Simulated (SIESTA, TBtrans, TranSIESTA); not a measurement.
# Green-function transport: 7 atomic layers of ZnSe(001), Se-terminated, between Pd(100) leads (relaxed at zero bias, lead layers held), part 2 of 4

A study of how the conductance of 7 atomic layers of ZnSe(001), Se-terminated, between Pd(100) leads (relaxed at zero bias, lead layers held) changes with the level of theory. The current runs along the third cell vector; the first and last atoms are layers of the leads.

SIESTA 5.4.2, TranSIESTA 5.4.2 and TBtrans 5.4.2; PBE, numerical atomic orbitals (DZP), PseudoDojo norm-conserving files converted to PSML; other levels are named step by step (the session's first sound run).

So far. Step 2 (Relaxing the channel): The path lists 5 of the run's 6 geometries; the energy of the last one is missing from the table. From the first geometry to the last the energy changes by -0.152 eV. Step 3 (One principal layer of the lead): SIESTA lists orbital radii in bohr. The longest on the lead's atoms, 7.50 bohr, is 3.97 Å, so two such orbitals overlap up to 7.94 Å; the nearest atoms of layers two apart are 10.05 Å apart.

In doubt: a PseudoDojo file used here is known to give poor structures and forces, which bears on pressures, cells, forces and phonons.

## Step 4: Self-consistent junction, 0 V

This step: PBE, numerical atomic orbitals (DZP), PseudoDojo norm-conserving files converted to PSML; open system by non-equilibrium Green functions (TranSIESTA 5.4.2).

System of this step: 7 atomic layers of ZnSe(001), Se-terminated, between Pd(100) leads as built, then relaxed. The cell holds 33 atoms: 26 Pd, 4 Se and 3 Zn. Its edges and angles: a = 3.940 Å, b = 3.940 Å, c = 36.081 Å, α = 90.0°, β = 90.0°, γ = 90.0°. Regions: left electrode layer, 8 atoms (8 Pd); scattering region, 17 atoms (10 Pd, 4 Se and 3 Zn); right electrode layer, 8 atoms (8 Pd). The structure's axis is c.

The scattering region is made self-consistent with the leads attached; the density comes from a contour in the complex plane, and the charge is free to flow in or out.

DEV.fdf reads:

```
SystemLabel DEV
NumberOfAtoms 33
NumberOfSpecies 3
%block ChemicalSpeciesLabel
  1 46 Pd
  2 34 Se
  3 30 Zn
%endblock ChemicalSpeciesLabel
LatticeConstant 1.0 Ang
%block LatticeVectors
  3.940000 0.000000 0.000000
  0.000000 3.940000 0.000000
  0.000000 0.000000 36.081240
%endblock LatticeVectors
AtomicCoordinatesFormat Ang
%block AtomicCoordinatesAndAtomicSpecies
  0.000000 0.000000 0.985000 1
  1.970000 1.970000 0.985000 1
  1.970000 0.000000 2.955000 1
  0.000000 1.970000 2.955000 1
  0.000000 0.000000 4.925000 1
  1.970000 1.970000 4.925000 1
  1.970000 0.000000 6.895000 1
  0.000000 1.970000 6.895000 1
  0.000000 -0.000000 8.885802 1
  1.970000 1.970000 8.825825 1
  1.970000 0.000000 10.746230 1
  0.000000 1.970000 10.919578 1
  -0.000000 0.000000 12.600355 2
  1.970000 -0.000000 14.114848 3
  1.970000 1.970000 15.588014 2
  0.000000 1.970000 17.055854 3
  0.000000 -0.000000 18.523420 2
  1.970000 -0.000000 19.997589 3
  1.970000 1.970000 21.510869 2
  1.970000 -0.000000 23.365780 1
  0.000000 1.970000 23.191637 1
  -0.000000 0.000000 25.286707 1
  1.970000 1.970000 25.225131 1
  1.970000 0.000000 27.214519 1
  0.000000 1.970000 27.223410 1
  0.000000 0.000000 29.186240 1
  1.970000 1.970000 29.186240 1
  1.970000 0.000000 31.156240 1
  0.000000 1.970000 31.156240 1
  0.000000 0.000000 33.126240 1
  1.970000 1.970000 33.126240 1
  1.970000 0.000000 35.096240 1
  0.000000 1.970000 35.096240 1
%endblock AtomicCoordinatesAndAtomicSpecies
XC.Functional GGA
XC.Authors PBE
PAO.BasisSize DZP
PAO.EnergyShift 0.01 Ry
PAO.SplitNorm 0.15
Mesh.Cutoff 300 Ry
ElectronicTemperature 300 K
Spin non-polarized
MaxSCFIterations 200
SCF.MustConverge true
SCF.DM.Tolerance 0.002
SCF.H.Tolerance 0.03 eV
TS.SCF.DM.Tolerance 0.0001
TS.SCF.H.Tolerance 2.205e-04 Ry
SCF.Mixer.Method Pulay
SCF.Mixer.Weight 0.05
SCF.Mixer.History 10
WriteMullikenPop 1
%block kgrid.MonkhorstPack
  8 0 0 0.0
  0 8 0 0.0
  0 0 2 0.0
%endblock kgrid.MonkhorstPack
%block TS.Elecs
  Left
  Right
%endblock TS.Elecs
%block TS.Elec.Left
  HS ELEC.TSHS
  DM-init bulk
  chemical-potential Left
  semi-inf-direction -A3
  electrode-position 1
  bulk true
  Eta 0.0001 eV
  Out-of-core true
  tbt.Out-of-core false
%endblock TS.Elec.Left
%block TS.Elec.Right
  HS ELEC.TSHS
  DM-init bulk
  chemical-potential Right
  semi-inf-direction +A3
  electrode-position end -1
  bulk true
  Eta 0.0001 eV
  Out-of-core true
  tbt.Out-of-core false
%endblock TS.Elec.Right
%block TS.ChemPots
  Left
  Right
%endblock TS.ChemPots
%block TS.ChemPot.Left
  mu V/2
  contour.eq
    begin
      C-Left
      T-Left
    end
%endblock TS.ChemPot.Left
%block TS.Contour.C-Left
  part circle
  from -150.0 eV + V/2 to -10 kT + V/2
  points 40
  method g-legendre
%endblock TS.Contour.C-Left
%block TS.Contour.T-Left
  part tail
  from prev to inf
  points 10
  method g-fermi
%endblock TS.Contour.T-Left
%block TS.ChemPot.Right
  mu -V/2
  contour.eq
    begin
      C-Right
      T-Right
    end
%endblock TS.ChemPot.Right
%block TS.Contour.C-Right
  part circle
  from -150.0 eV - V/2 to -10 kT - V/2
  points 40
  method g-legendre
%endblock TS.Contour.C-Right
%block TS.Contour.T-Right
  part tail
  from prev to inf
  points 10
  method g-fermi
%endblock TS.Contour.T-Right
TS.Elecs.Neglect.Principal true
TS.Contours.Eq.Pole 2.5 eV
%block TS.Contours.nEq
  neq
%endblock TS.Contours.nEq
%block TS.Contour.nEq.neq
  part line
  from -|V|/2 - 5 kT to |V|/2 + 5 kT
  delta 0.02 eV
  method mid-rule
%endblock TS.Contour.nEq.neq
Diag.ParallelOverK true
SaveElectrostaticPotential true
DM.UseSaveDM true
SolutionMethod transiesta
TS.Voltage 0 eV
TS.SCF.dQ.Converge false
TS.Contours.nEq.Eta 0.005 eV
```

On the command line:

```
$ OMP_NUM_THREADS=1 mpirun -n 4 siesta DEV.fdf > dzp.scf0.out
```

The log of the run:

```text
[set-up: chosen lines alone; mixer, timer, moment and ruler lines and repeats of a warning are left out throughout]
                           *  WELCOME TO SIESTA  *
reinit: Reading from file DEV.fdf
reinit: System Label: DEV
Semicore shell(s) with  8 electrons included in the valence for Pd
Semicore shell(s) with 10 electrons included in the valence for Se
Semicore shell(s) with  8 electrons included in the valence for Zn
# WARNING: This information might be incomplete!
siesta: System type = bulk
initatomlists: Number of atoms, orbitals, and projectors:     33   623   594
redata: Spin configuration                          = none
redata: Mesh Cutoff                                 =   300.0000 Ry
redata: Max. number of SCF Iter                     =      200
Total number of electrons:   592.000000
siesta: k-grid: Number of k-points = 77
Electrode: Left has very few k-points in the semi-infinite direction, at least 20 is recommended.
ts: Voltage                                         =    0.0000 Volts
ts: Electronic temperature                          =  300.000000 K
ts: Solution method                                 =    BTD
ts:           >> Electrodes <<
ts: >> Left
ts:   Semi-infinite direction for electrode         = negative wrt. E3
ts:   Chemical shift                                =    0.000000 eV
ts:   Electronic temperature                        =  300.000000 K
ts:   Bulk H, S in electrode region                 =    T
ts: >> Right
ts:   Semi-infinite direction for electrode         = positive wrt. E3
ts:   Chemical shift                                =    0.000000 eV
ts:   Electronic temperature                        =  300.000000 K
ts:   Bulk H, S in electrode region                 =    T
ts:            >> Residual contour <<
ts:    Number of poles                              =   16
ts:          >> Equilibrium contour <<
 Left principal cell is perfect!
 Right principal cell is perfect!
Attempting to read DM, EDM from TSDE file... Failed...
Attempting to read DM from file... Failed...
transiesta: Initialization run using siesta
InitMesh: MESH = 48 x 48 x 384 = 884736
InitMesh: Mesh cutoff (required, used) =   300.000   313.041 Ry
[...]
iscf     Eharris(eV)        E_KS(eV)     FreeEng(eV)     dDmax    Ef(eV) dHmax(eV)
   scf:    1   -68474.902387  -106931.218484  -106931.230869  1.957835 -1.930416**********
   scf:    2  1671957.613789   414308.459615   414308.412660167.678421-27.137949**********
   scf:    3  -236228.839417  -101044.946108  -101045.015951160.836261 -4.329061**********
   scf:    4  -126475.708387  -121808.931534  -121809.013892  3.360819 -6.028486859.431394
   scf:    5  -121844.788978  -124267.608381  -124267.691549  2.000531 -4.921344354.985921
   scf:    6  -125062.216014  -125692.176453  -125692.301284  0.589767 -4.893007219.134548
   scf:    7  -124261.449260  -125634.187540  -125634.291704  1.473013 -4.714283256.972058
   scf:    8  -126100.564408  -126015.697796  -126015.837762  0.232204 -4.986940 80.728719
   scf:    9  -122223.174535  -124915.943513  -124916.021894  0.357234 -5.595035401.309274
   scf:   10  -125774.684253  -126052.359701  -126052.489756  0.356274 -5.098913 47.002741
   scf:   11  -125878.031003  -125985.312132  -125985.436004  0.071855 -5.055511103.800603
   scf:   12  -125694.538919  -126002.180681  -126002.306238  0.151103 -5.372546 98.326489
[... 41 further cycles ...]
ts-scf:   21  -146369.671077  -146369.589745  -146369.589745  0.003280 -5.692797  0.005469
ts-q:         D        E1        C1        E2        C2         dQ
ts-q:   303.075   142.804     0.922   142.804     1.201  0.724E-03
ts-scf:   22  -146369.588991  -146369.589280  -146369.589280  0.000880 -5.692797  0.009457
ts-q:   303.075   142.804     0.922   142.804     1.201  0.631E-03
ts-scf:   23  -146369.571881  -146369.580634  -146369.580634  0.000443 -5.692797  0.006239
ts-q:   303.075   142.804     0.921   142.804     1.201  0.324E-03
ts-scf:   24  -146369.574167  -146369.577574  -146369.577574  0.000392 -5.692797  0.007903
ts-q:   303.075   142.804     0.922   142.804     1.201  0.749E-03
ts-scf:   25  -146369.609734  -146369.593415  -146369.593415  0.000237 -5.692797  0.004662
ts-q:   303.074   142.804     0.922   142.804     1.201  0.820E-03
ts-scf:   26  -146369.621711  -146369.607524  -146369.607524  0.000191 -5.692797  0.002171
ts-q:   303.075   142.804     0.922   142.804     1.201  0.914E-03
ts-scf:   27  -146369.608677  -146369.608048  -146369.608048  0.000119 -5.692797  0.004921
ts-q:   303.074   142.804     0.922   142.804     1.201  0.848E-03
ts-scf:   28  -146369.588150  -146369.598136  -146369.598136  0.000180 -5.692797  0.003203
ts-q:   303.075   142.804     0.922   142.804     1.201  0.762E-03
ts-scf:   29  -146369.596098  -146369.597165  -146369.597165  0.000131 -5.692797  0.001652
ts-q:   303.075   142.804     0.922   142.804     1.201  0.740E-03
ts-scf:   30  -146369.585569  -146369.591380  -146369.591380  0.000129 -5.692797  0.001128
ts-q:   303.074   142.804     0.922   142.804     1.201  0.678E-03
ts-scf:   31  -146369.583767  -146369.587608  -146369.587608  0.000170 -5.692797  0.001322
ts-q:   303.074   142.804     0.922   142.804     1.201  0.682E-03
ts-scf:   32  -146369.590836  -146369.589220  -146369.589220  0.000052 -5.692797  0.000581
SCF Convergence by DM+H criterion
max |DM_out - DM_in|         :     0.0000521711
max |H_out - H_in|      (eV) :     0.0005807088
     Q(TS) - Q(dev)          :     0.0006821289
SCF cycle converged after 32 iterations
[...]
siesta: E_KS(eV) =          -126083.0808
[...]
Max    2.696990    constrained
[...]
Max    2.696990    constrained
[...]
transiesta: Charge distribution, target =    592.00000
Total charge                  [Q]  :    592.00068
Device                        [D]  :    303.07432
Left                          [E1] :   142.80365
Left                 / device [C1] :     0.92203
Right                         [E2] :   142.80365
Right                / device [C2] :     1.20069
Other                         [O]  :      1.19635
Excess charge                [dQ]  :  6.82129E-04
[...]
siesta: Final energy (eV):
siesta:  Band Struct. =  -20705.229738
siesta:       Kinetic =   48243.159487
siesta:       Hartree =   68665.379523
siesta:         Edftu =       0.000000
siesta:       Eso     =       0.000000
siesta:    Ext. field =       0.000000
siesta:         Exch. =  -18354.315051
siesta:         Corr. =   -1079.843189
siesta:     Bulk bias =       0.000000
siesta:   Exch.-corr. =  -19434.158240
siesta:  Ion-electron = -189984.663197
siesta:       Ion-ion =  -33572.798337
siesta:       Ekinion =       0.000000
siesta: D3 dispersion =       0.000000
siesta:         Total = -126083.080764
ts:         E-dN  =       0.000000
ts:     Band Stru =  -11234.157120
ts:       Kinetic =   28503.507349
ts:      Ion-elec = -190531.519515
ts:         Total = -146369.589220
siesta:         Fermi =      -5.692797
[...]
WARNING: BASIS_ENTHALPY and BASIS_HARRIS_ENTHALPY files are deprecated. They will be removed in future releases.
[...]
Job completed
Job completed
```

It took 25 min on 4 MPI ranks of Arm Neoverse V1, shared host; peak memory 1.5 GiB.

This step gave:

```
orbitals                         : 623
excess charge of the open region : 6.82e-4 e
```

The open region is not held to a fixed charge; it ends 6.8e-4 electron over neutrality, which is small.

## Step 5: Transmission at zero bias

This step: PBE, numerical atomic orbitals (DZP), PseudoDojo norm-conserving files converted to PSML; open system by non-equilibrium Green functions (TBtrans 5.4.2).

With the Hamiltonian fixed, the transmission follows on an energy grid along the real axis; no further self-consistency is needed.

TBT.fdf reads:

```
TS.Voltage 0 eV
%block TBT.k
  14 0 0 0.0
  0 14 0 0.0
  0 0 1 0.0
%endblock TBT.k
%block TBT.Contour.line
  from -0.62 eV to 0.62 eV
  delta 0.04 eV
  method mid-rule
%endblock TBT.Contour.line
TBT.T.Bulk true
TBT.DOS.Gf true
TBT.T.Eig 0
TBT.Elecs.Eta 0.0001 eV
%include DEV.fdf
```

On the command line:

```
$ OMP_NUM_THREADS=1 mpirun -n 4 tbtrans TBT.fdf > dzp.tbt0.out
```

The log of the run:

```text
[set-up: chosen lines alone; mixer, timer, moment and ruler lines and repeats of a warning are left out throughout]
                           *  WELCOME TO TBtrans  *
reinit: Reading from file TBT.fdf
reinit: System Label: DEV
tbt: Number of transport k-points = 100
tbt: Electronic temperature (reference)             =  300.0000 K
tbt: No applied bias
tbt:           >> Electrodes <<
tbt: >> Left
tbt:   Chemical shift                               =    0.000000 eV
tbt:   Electronic temperature                       =  300.000000 K
tbt:   Electrode self-energy imaginary Eta          =  0.1000E-03 eV
tbt: >> Right
tbt:   Chemical shift                               =    0.000000 eV
tbt:   Electronic temperature                       =  300.000000 K
tbt:   Electrode self-energy imaginary Eta          =  0.1000E-03 eV
ts:              >> TBtrans contour <<
 Left principal cell is perfect!
 Right principal cell is perfect!
Region (17): [A]-device
  [ 9 -- 25 ]
  [ 1 -- 8 ]
  [ 9 -- 14 ]
  [ 26 -- 33 ]
  [ 19 -- 25 ]
Region (3): [TRI] device region
tbt: [memory] sum of electrode and sparse: 13.676 MB
tbt: Estimated file size of DEV.TBT.nc: 7.413 MB
[...]
Currents (ensure entire Fermi function window):
Left -> Right, V [V] / I [A]:  0.00000     V /  0.00000     A
Left -> Right, V [V] / P [W]:  0.00000     V /  0.00000     W
```

Wall time 5.2 min (4 MPI ranks); peak memory 0.23 GiB.

Numbers from this step:

* transmission at the Fermi level: 0.05686
* open channels of the lead: 3.163
* conductance: 0.06465 G₀
* conductance per area: 3.23e13 S/m²

One spin. The transmission by energy, zero at the Fermi level:

energy (eV), transmission and a bar from the least value:
```
   -0.600     0.0397 #########
   -0.560     0.0420 ##########
   -0.480     0.0400 #########
   -0.440     0.0443 ###########
   -0.360     0.0573 ################
   -0.320     0.0664 ####################
   -0.240     0.0750 #######################
   -0.200     0.0749 #######################
   -0.160     0.0769 ########################
   -0.080     0.0905 ##############################
   -0.040     0.0692 #####################
    0.000     0.0569 ################
    0.040     0.0642 ###################
    0.080     0.0628 ##################
    0.160     0.0624 ##################
    0.200     0.0427 ##########
    0.240     0.0464 ###########
    0.320     0.0348 #######
    0.360     0.0221 #
    0.440     0.0298 ####
    0.480     0.0205 
    0.560     0.0194 
    0.600     0.0197
```

At the mean Fermi level; k in fractions of b1, b2. Transmission by k, the first 40 of 100 rows:

| k1 | k2 | weight | t |
| --- | --- | --- | --- |
| -0.4286 | 0 | 0.0102 | 0.05413 |
| -0.3571 | 0 | 0.0102 | 0.03272 |
| -0.2857 | 0 | 0.0102 | 0.01592 |
| -0.2143 | 0 | 0.0102 | 0.02913 |
| -0.1429 | 0 | 0.0102 | 0.337 |
| -0.07143 | 0 | 0.0102 | 0.3998 |
| 0 | 0 | 0.005102 | 0.2606 |
| 0.5 | 0 | 0.005102 | 0.05933 |
| -0.4286 | 0.07143 | 0.0102 | 0.05739 |
| -0.3571 | 0.07143 | 0.0102 | 0.02333 |
| -0.2857 | 0.07143 | 0.0102 | 0.02262 |
| -0.2143 | 0.07143 | 0.0102 | 0.1371 |
| -0.1429 | 0.07143 | 0.0102 | 0.05551 |
| -0.07143 | 0.07143 | 0.0102 | 0.3526 |
| 0 | 0.07143 | 0.0102 | 0.4211 |
| 0.07143 | 0.07143 | 0.0102 | 0.3526 |
| 0.1429 | 0.07143 | 0.0102 | 0.05551 |
| 0.2143 | 0.07143 | 0.0102 | 0.1371 |
| 0.2857 | 0.07143 | 0.0102 | 0.02262 |
| 0.3571 | 0.07143 | 0.0102 | 0.02333 |
| 0.4286 | 0.07143 | 0.0102 | 0.05739 |
| 0.5 | 0.07143 | 0.0102 | 0.0662 |
| -0.4286 | 0.1429 | 0.0102 | 0.00348 |
| -0.3571 | 0.1429 | 0.0102 | 0.02169 |
| -0.2857 | 0.1429 | 0.0102 | 0.01387 |
| -0.2143 | 0.1429 | 0.0102 | 0.03415 |
| -0.1429 | 0.1429 | 0.0102 | 0.05987 |
| -0.07143 | 0.1429 | 0.0102 | 0.08265 |
| 0 | 0.1429 | 0.0102 | 0.3583 |
| 0.07143 | 0.1429 | 0.0102 | 0.08265 |
| 0.1429 | 0.1429 | 0.0102 | 0.05987 |
| 0.2143 | 0.1429 | 0.0102 | 0.03415 |
| 0.2857 | 0.1429 | 0.0102 | 0.01387 |
| 0.3571 | 0.1429 | 0.0102 | 0.02169 |
| 0.4286 | 0.1429 | 0.0102 | 0.00348 |
| 0.5 | 0.1429 | 0.0102 | 0.03025 |
| -0.4286 | 0.2143 | 0.0102 | 0.1482 |
| -0.3571 | 0.2143 | 0.0102 | 2.83e-4 |
| -0.2857 | 0.2143 | 0.0102 | 0.02076 |
| -0.2143 | 0.2143 | 0.0102 | 0.03448 |

Mulliken DOS an atom, one spin over height of the atomic layer and energy from the Fermi level.

Values in states/eV, 22 rows by 12 columns, each cell a mean:
```
0.12 0.10 0.05 0.03 0.02 0.01 0.02 0.03 0.05 0.10 0.12 0.12
0.15 0.12 0.09 0.03 0.02 0.01 0.02 0.03 0.06 0.11 0.13 0.14
0.17 0.14 0.11 0.03 0.02 0.01 0.02 0.03 0.15 0.16 0.16 0.16
0.19 0.24 0.30 0.03 0.03 0.01 0.03 0.04 0.59 0.39 0.22 0.16
0.19 0.28 0.35 0.04 0.04 0.01 0.03 0.04 0.30 0.25 0.17 0.13
0.17 0.20 0.19 0.03 0.03 0.01 0.03 0.03 0.20 0.21 0.17 0.13
0.24 0.29 0.27 0.04 0.04 0.02 0.04 0.04 0.29 0.30 0.22 0.19
0.65 0.45 0.39 0.05 0.04 0.02 0.04 0.05 0.37 0.43 0.62 0.49
0.70 0.66 0.34 0.06 0.05 0.03 0.05 0.06 0.33 0.62 0.62 0.72
0.88 0.77 0.34 0.06 0.05 0.02 0.05 0.06 0.33 0.73 0.74 0.82
1.42 0.88 0.33 0.06 0.05 0.02 0.05 0.06 0.33 0.79 1.08 1.30
1.18 0.88 0.30 0.06 0.04 0.02 0.05 0.06 0.31 0.93 1.13 1.42
1.45 1.04 0.33 0.08 0.05 0.02 0.05 0.07 0.32 1.07 1.35 1.63
1.54 0.95 0.25 0.07 0.05 0.02 0.05 0.07 0.25 0.97 1.48 1.74
1.60 1.01 0.24 0.07 0.05 0.02 0.05 0.07 0.24 1.02 1.49 1.59
1.58 1.11 0.27 0.08 0.06 0.02 0.06 0.08 0.25 1.01 1.34 1.34
1.48 1.04 0.25 0.08 0.06 0.02 0.06 0.08 0.23 0.95 1.26 1.19
1.22 0.86 0.21 0.07 0.05 0.02 0.05 0.07 0.21 0.86 1.14 1.04
1.17 0.84 0.19 0.06 0.05 0.02 0.05 0.06 0.19 0.84 1.09 1.00
1.22 0.83 0.19 0.06 0.04 0.02 0.04 0.06 0.19 0.81 1.04 1.04
1.04 0.87 0.20 0.07 0.04 0.01 0.04 0.07 0.20 0.87 0.98 0.80
1.04 0.86 0.19 0.06 0.04 0.01 0.04 0.06 0.19 0.87 0.99 0.82
```
Columns: height of the atomic layer (Å) from 8.86 to 27.2 (not evenly spaced); rows upwards: energy from the Fermi level (eV) from -0.6 to 0.6.

One spin. Open channels of the lead against energy, zero at the Fermi level:

energy (eV), open channels of the lead and a bar from the least value:
```
   -0.600       4.65 ############################
   -0.560       4.42 ##########################
   -0.480       4.57 ###########################
   -0.440       4.55 ###########################
   -0.360       4.65 ############################
   -0.320       4.73 ############################
   -0.240       4.61 ###########################
   -0.200       4.65 ############################
   -0.160       4.95 ##############################
   -0.080       4.26 ########################
   -0.040       3.65 ####################
    0.000       3.16 ################
    0.040       2.69 ############
    0.080       2.27 #########
    0.160       1.98 ######
    0.200       1.68 ####
    0.240       1.47 ##
    0.320       1.19 
    0.360       1.19 
    0.440       1.31 #
    0.480       1.31 #
    0.560       1.29 #
    0.600       1.29 #
```

One spin; device region. Table of density of states, device by energy, zero at the Fermi level; read off at these points:

| energy (eV) | density of states, device (states/eV) |
| --- | --- |
| -0.600 | 9.61 |
| -0.560 | 10.0 |
| -0.520 | 9.54 |
| -0.480 | 10.7 |
| -0.440 | 10.2 |
| -0.400 | 10.8 |
| -0.360 | 10.9 |
| -0.320 | 11.5 |
| -0.280 | 15.0 |
| -0.240 | 12.7 |
| -0.200 | 14.2 |
| -0.160 | 14.8 |
| -0.120 | 13.4 |
| -0.080 | 14.4 |
| -0.040 | 12.5 |
| 0.000 | 10.9 |
| 0.040 | 12.3 |
| 0.080 | 8.72 |
| 0.120 | 8.01 |
| 0.160 | 7.12 |
| 0.200 | 6.31 |
| 0.240 | 4.08 |
| 0.280 | 1.91 |
| 0.320 | 2.50 |
| 0.360 | 2.55 |
| 0.400 | 3.68 |
| 0.440 | 3.23 |
| 0.480 | 1.70 |
| 0.520 | 1.69 |
| 0.560 | 1.37 |
| 0.600 | 1.33 |

The conductance is 0.0647 G0. That is a thermal mean; T at the Fermi level itself gives 0.0569 G0, and T(E) is not smooth near it. By hand: With G0 = 2e²/h = 77.48 µS, G = 0.0647 × 77.48 µS = 5.01 µS, a resistance of 200 kΩ a cell. Per area that is a resistance of 0.0310 Ω µm².

(Part 2 of 4 ends here.)

[Logs are printed without paths, hosts, clocks, repeated set-up lines and the standing remarks that a program may print on its own settings, such as how far it seeks lower states.]

[Hosts, paths, dates, database ids (printed as entryN), source tags and the programs' standing remarks are cut or masked in the printed files.]

[The hand estimate by Mott's formula is printed only where it lies within 25 % of the full integral.]
